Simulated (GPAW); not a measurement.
GeS (puckered monolayer (GeS type)), treated twice.

The cell holds 4 atoms: 2 Ge and 2 S. Cell: a = 3.931 Å, b = 3.720 Å, c = 13.200 Å, α = 90.0°, β = 90.0°, γ = 90.0°. Vacuum lies along c.

```xyz
4
Lattice="3.9311 0.0000 0.0000 0.0000 3.7195 0.0000 0.0000 0.0000 13.2000" Properties=species:S:1:pos:R:3
Ge    0.3450    0.0000    7.8002
S     2.0135    1.8598    7.7490
Ge    2.3105    1.8598    5.3998
S     0.0480    0.0000    5.4510
```

The structure was relaxed with LDA. The runs that relaxed it are not among those shown.

The first (GPAW, one-shot HSE06 on LDA, PAW, 8×8×1 mesh, static) moved the gap on the mesh from 1.19 eV to 1.85 eV.

Question: What gap does the second give (GPAW, G0W0 on LDA, PAW, 8×8×1 mesh, 145 bands, screening to 48 eV, full frequency, Hilbert transform)?

1.86 eV, that is +0.01 eV from the first. The hybrid holds a fixed share of exchange, while G0W0 computes the screening of this system.

These stock PAW sets were not made for GW; the filled d or f shell of Ge lies in the frozen core, which bears on start and correction.

In the G0W0 run levels were corrected at 3 k points alone, so a gap called «on the mesh» is the least over those, and an edge elsewhere would be missed.

Wall times in the study that this comes from, which may hold more runs than are used here (GPAW, GeS, 4 atoms, cutoff 450 eV), all on 16 MPI ranks of AMD EPYC 7R43 (Zen 3), shared host:

| run | level | k-mesh | bands | screening cutoff | frequencies | wall time |
| --- | --- | --- | --- | --- | --- | --- |
| SCF | LDA | 8×10×1 | – | – | – | 8.4 s |
| states at fixed density | LDA | 8×8×1 | 323 | – | – | 97 s |
| G0W0 | LDA | 8×8×1 | 145 | 48 eV | full frequency | 96 s |
| hybrid levels | HSE06 on LDA | 8×8×1 | – | – | – | 6.2 s |

Each time is that of one step. Some steps read the files of earlier runs, which need not all be listed here.

[Paths, hosts, dates, memory and timing lines, banners, echoed tables and standing remarks are left out of the program output.]

[Logs are printed without paths, hosts, clocks, repeated set-up lines and the standing remarks that a program may print on its own settings, such as how far it seeks lower states.]

[Runs of the session that timed out or met a known fault of the program may be left out.]

[Hosts, paths, dates, database ids (printed as entryN), source tags and the programs' standing remarks are cut or masked in the printed files.]
